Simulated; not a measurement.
## Lattice dynamics of BeSe (model cell, started as CsCl type)

The cell of BeSe (model cell, started as CsCl type) is at rest. What are its phonons? After the zone centre comes a 4×4×4 q mesh on a 16×16×16 k mesh.

Program: an electronic-structure code. Level of theory: DFT PBEsol, scalar-relativistic, plane waves, PAW; PAW set soft_1. Results are calculated unless marked as measured.

The structure was built from a prototype and need not be the compound's stable phase.

## Step 1: Set-up

The structure is cubic, space group Pm-3m (No. 221). Conventional cell: a = 3.066 Å, b = 3.066 Å, c = 3.066 Å, α = 90.00°, β = 90.00°, γ = 90.00°. Be has 8 Se at 2.65 Å nearest. Nearest to Se lie 8 Be at 2.65 Å. Farther neighbours and most contacts between anions are not listed.

## Step 2: Modes at Γ

The cell comes from relaxations at this level that are not shown. The zone centre comes first: it holds the modes that light can see, as far as symmetry allows. No field response is asked, since the mesh shows no gap.

Contents of input.yaml:

```yaml
crystal:
  lattice:
    - [3.0656535084, 0.0, 0.0]
    - [0.0, 3.0656535084, 0.0]
    - [0.0, 0.0, 3.0656535084]
  atoms:
    - { symbol: Be, position: [0.0, 0.0, 0.0] }
    - { symbol: Se, position: [0.5, 0.5, 0.5] }
kpoints:
  mp_grid: { grid: [16, 16, 16] }
hamiltonian:
  xc: pbesol
  pseudopotentials: { kind: paw, paw: { folder: soft_1 }, xc_functional: pbe }
scf:
  occupations: { method: methfessel_paxton, width: 0.2 }
output:
  eigenvalues: true
phonons:
  method: dfpt
```

Run with:

```sh
> dft run input.yaml --threads 4 --pin off --max-ram 10240MiB --backend cpu --events-out ev --progress --plain --runs-dir out
```

Numbers of over 12 decimals in the logs are rounded to 6 here.

Output:

```text
Engine: dft, x86_64-unknown-linux-gnu
Pseudopotentials: kind: paw
Pseudopotential: Be, paw, valence charge 2, recommended cutoff 420 eV (normal), soft_1/Be.paw
Pseudopotential: Se, paw, valence charge 16, recommended cutoff 420 eV (normal), soft_1/Se.paw
Functional definition: PBEsol
  exchange = pbesol_x
  correlation = pbesol_c
Crystal: 2 atoms, lattice volume = 28.812 Å³
Basis set: ecut = 420 eV, 587 PW (Γ), exchange–correlation on 48×48×48 points (8 copies of the dense FFT grid, shifted against one another)
Bands: 13, of which v1, the nominal top of the filled ones, is band 9 counted from 1 (8 counted from 0)
Symmetry: 48 space group operations
k-points: 405 of 4096 (irreducible under 8 space group operations, time reversal used)
Non-local potential: Be, projectors of the file, l = 0: 2, l = 1: 2, l = 2: 1
Non-local potential: Se, projectors of the file, l = 0: 2, l = 1: 2, l = 2: 3, l = 3: 1
PAW form: soft (Blöchl's): semilocal exchange-correlation on the pseudo side does not see the compensation charge
PAW frozen core: Be, regenerated for the run's functional, and the local potential with it (the file was generated under x = pbe(κ = 0.804, μ = 0.219515), c = pbe(β = 0.066725))
PAW frozen core: Se, regenerated for the run's functional, and the local potential with it (the file was generated under x = pbe(κ = 0.804, μ = 0.219515), c = pbe(β = 0.066725))
PAW one-centre angular grid: Be, 110 points (default); XC on 64 Gauss nodes
PAW one-centre angular grid: Se, 590 points (default); XC on 64 Gauss nodes
Initial density: superposition of atomic densities (chi_scale 0.1, normalization cell, long waves kept (reshape's long-wave potential 0.00 eV rms))
Initial wavefunctions: pseudopotential atomic-orbital guess
Functional: x = pbesol(κ = 0.804, μ = 0.123457), c = pbesol(β = 0.046)
SCF iter   1: F=—  HF=-5513.646101 eV  |F-HF|=—  |Δ(HF+E_count)|=         —  Δρ=1.96e-2  dr2=2.81e-2  ethr=3.10e-3  ⟨swp⟩=5.9  Hψ=28706  notcnv=0
preconditioner: auto → none  [metal: Δε(μ)=0.003 eV  Ē_g=11.005 eV  σ=0.200 eV  W_gap=0.01  n_scr=6 (ndim 8)  ℏωp=19.6 eV  f_vac=0.000  D(μ)=1.11/eV (n_scr^D=6)  sad-step TF]
SCF iter   2: F=—  HF=-5513.645537 eV  |F-HF|=—  |Δ(HF+E_count)|=   5.64e-4  S|Δr|=    0.00e0  Δρ=1.12e-2  dr2=1.09e-2  ethr=1.56e-4  ⟨swp⟩=1.0  Hψ=8505  notcnv=0
SCF iter   3: F=—  HF=-5513.645544 eV  |F-HF|=—  |Δ(HF+E_count)|=   7.40e-6  S|Δr|=    0.00e0  Δρ=1.18e-3  dr2=6.66e-4  ethr=6.05e-5  ⟨swp⟩=2.0  Hψ=6996  notcnv=0
SCF iter   4: F=—  HF=-5513.645170 eV  |F-HF|=—  |Δ(HF+E_count)|=   3.75e-4  S|Δr|=    0.00e0  Δρ=4.58e-4  dr2=6.38e-5  ethr=3.70e-6  ⟨swp⟩=2.0  Hψ=8732  notcnv=0
SCF iter   5: F=—  HF=-5513.645157 eV  |F-HF|=—  |Δ(HF+E_count)|=   1.27e-5  S|Δr|=    0.00e0  Δρ=1.22e-4  dr2=6.20e-6  ethr=3.54e-7  ⟨swp⟩=2.0  Hψ=6291  notcnv=0
SCF iter   6: F=—  HF=-5513.645156 eV  |F-HF|=—  |Δ(HF+E_count)|=   1.17e-6  S|Δr|=    0.00e0  Δρ=4.57e-5  dr2=8.59e-7  ethr=3.44e-8  ⟨swp⟩=1.1  Hψ=5310  notcnv=0
SCF iter   7: F=—  HF=-5513.645155 eV  |F-HF|=—  |Δ(HF+E_count)|=   4.23e-7  S|Δr|=    0.00e0  Δρ=1.18e-6  dr2=2.27e-10  ethr=4.77e-9  ⟨swp⟩=2.0  Hψ=6404  notcnv=0
SCF iter   8: F=—  HF=-5513.645155 eV  |F-HF|=—  |Δ(HF+E_count)|=  9.09e-11  S|Δr|=    0.00e0  Δρ=5.31e-7  dr2=2.74e-11  ethr=1.26e-12  ⟨swp⟩=2.0  Hψ=9041  notcnv=0
SCF iter   9: F=-5513.645155 eV  HF=-5513.645155 eV  |F-HF|=9.09e-13  |Δ(HF+E_count)|=  2.09e-11  S|Δr|=    0.00e0  Δρ=4.61e-8  dr2=1.04e-12  ethr=1.00e-12  ⟨swp⟩=4.8  Hψ=19370  notcnv=0
SCF 1 converged in 9 iterations: F = -5513.645155 eV  dr2 = 1.04e-12
  greatest PAW one-centre occupation: 1.000 electrons in one spin orbital (limit 2), on the Se atom at site 1 (counted from 0), in its partial waves of l = 2
DFPT response loops at Γ: preconditioner auto → Kerker (q_TF=auto, 2.523 Å⁻¹) (partly filled bands, converged f_vac=0.000); β = 1.00, the filter's whole step (`scf.mixing.beta` (0.50) is not read by the response loops under this deck's `scf.mixing.preconditioner`; to damp them name `kerker` or `kerker_dos`, under which they read `scf.mixing.beta`, and type it under 1.00, their step now; both keys bind the ground state too); Broyden in place of MSR1
SCF converged after 9 iterations
Stability not checked: this state was not tested for a lower state beside it, because cold or Methfessel-Paxton smearing, or corrected tetrahedra, fill the levels in a way that the test cannot read (fill_not_monotonic; see scf.lower_state_search)
Free energy (F): -5513.645155 eV
Harris-Foulkes:  -5513.645155 eV  (|F-HF|=9.09e-13)
Internal energy: -5513.643316 eV  (E = F + TS)
E sigma→0 (E₀):  -5513.644696 eV
Entropy (-TS):   -0.001839 eV (-0.920 meV/atom)
Fermi energy:    10.422492 eV
--- Per-component energies (eV) ---
  E_band       = -346.714149
  E_kinetic    = 129.103072
  E_local      = -2564.243341  (includes V_loc(G=0)·N_el)
  E_nonlocal   = -348.519755
  E_hartree    = 1369.216412
  E_xc         = -104.271403
  E_vxc        = -110.466727  (∫ρ·V_xc dr)
  E_paw        = -2142.894628  (= ΣΔE_a)
  E_vpaw       = -191.019770  (= ΣTr[D̂ρ^β])
  E_aug_tail   = -0.000390  (compensation charges beyond the density's cutoff)
  E_ewald      = -1853.051266
  E_core_change = 1.017983  (= ΣΔE_core)
  E_smearing   = -0.001839  (= −TS)
  E_closure    = -0.000000  (closes the sum)
  Σ components = -5513.645155   (vs F -5513.645155, Δ=0.00e0)
--- Band table (eV; the first three rows and the last of 405) ---
  k-point 0: bands = [... 5 lower, -5.6862, 8.9194, 8.9194, 8.9194, 11.2861, 15.3972, 15.3972, 19.9204]
  k-point 1: bands = [... 5 lower, -5.6411, 8.3305, 8.9686, 8.9686, 11.5854, 15.4553, 15.8291, 19.7419]
  k-point 2: bands = [... 5 lower, -5.5081, 7.1597, 9.1146, 9.1146, 12.0095, 15.6290, 16.9805, 19.2396]
  k-point 404: bands = [... 5 lower, -0.9190, 6.1128, 6.1128, 6.1128, 9.8553, 9.8553, 9.8553, 13.1082]
--- Phonons (Γ-DFPT): 2 representative perturbations + reference, on 405 of 4096 k-points (Σ response iterations 6) ---
  k mesh reduced under 8 symmetry operations, with k and −k counted as one. Each operation leaves every solved perturbation unchanged. A smaller set is not used because it would not reduce the number of displacements times k-points to solve
  ASR residual: 1.198e-5 → 0.000e0 eV/Å²; symmetrization residual: 1.180e-7 eV/Å²
  ASR residual per site (eV/Å²): 8.36e-6 1.20e-5
  Γ frequencies (cm⁻¹): -231.55 -231.55 -231.55 0.00 0.00 0.00
  non-analytic LO–TO correction: not included (Born effective charges unavailable; polar crystals: no LO–TO splitting at Γ)
```

It took 7.5 s on 4 threads of Intel Xeon Platinum 8488C (Sapphire Rapids), shared host; peak memory 0.8 GiB; 27 s of CPU time.

The column dr2 measures how far the density is from self-consistency, as an energy; F and HF (Harris–Foulkes) agree once it is small.

This step gave:

```yaml
volume_per_atom: 14.41 Å³
gap_on_the_k_mesh: 0 eV
sum_rule_residual_before_enforcement: 1.20e-5 eV/Å²
point_group: m-3m
highest_optical_mode_at_the_zone_centre_no_lo_to_term: -231.6 cm⁻¹
lowest_optical_zone_centre_mode: -231.6 cm⁻¹
```

Patterns of degenerate modes are one choice out of their space. The modes at Γ (shares of kinetic energy by element, %) (negative means imaginary):

| mode | frequency (cm⁻¹) | symmetry | Be % | Se % |
| --- | --- | --- | --- | --- |
| 1 | -231.6 | T1u | 90 | 10 |
| 2 | -231.6 | T1u | 90 | 10 |
| 3 | -231.6 | T1u | 90 | 10 |
| 4 | 0.0 | acoustic | 10 | 90 |
| 5 | 0.0 | acoustic | 10 | 90 |
| 6 | 0.0 | acoustic | 10 | 90 |

Displacements in mode 1 (-231.6 cm⁻¹), the largest set to 1:
```
Be1  0.00  1.00  0.76
Se2  0.00 -0.11 -0.09
```

Before it was imposed, the acoustic sum rule was missed by 1.2e-5 eV/Å². Small misses are needed for a sound result but don't prove that mesh and cutoff are converged. The lowest optical mode is imaginary, 231.6i cm⁻¹, so the energy falls along it.

[end of part 1 of 2]

[Logs are printed without paths, hosts, clocks, repeated set-up lines and the standing remarks that a program may print on its own settings, such as how far it seeks lower states.]

[Hosts, paths, dates, database ids (printed as entryN), source tags and the programs' standing remarks are cut or masked in the printed files.]
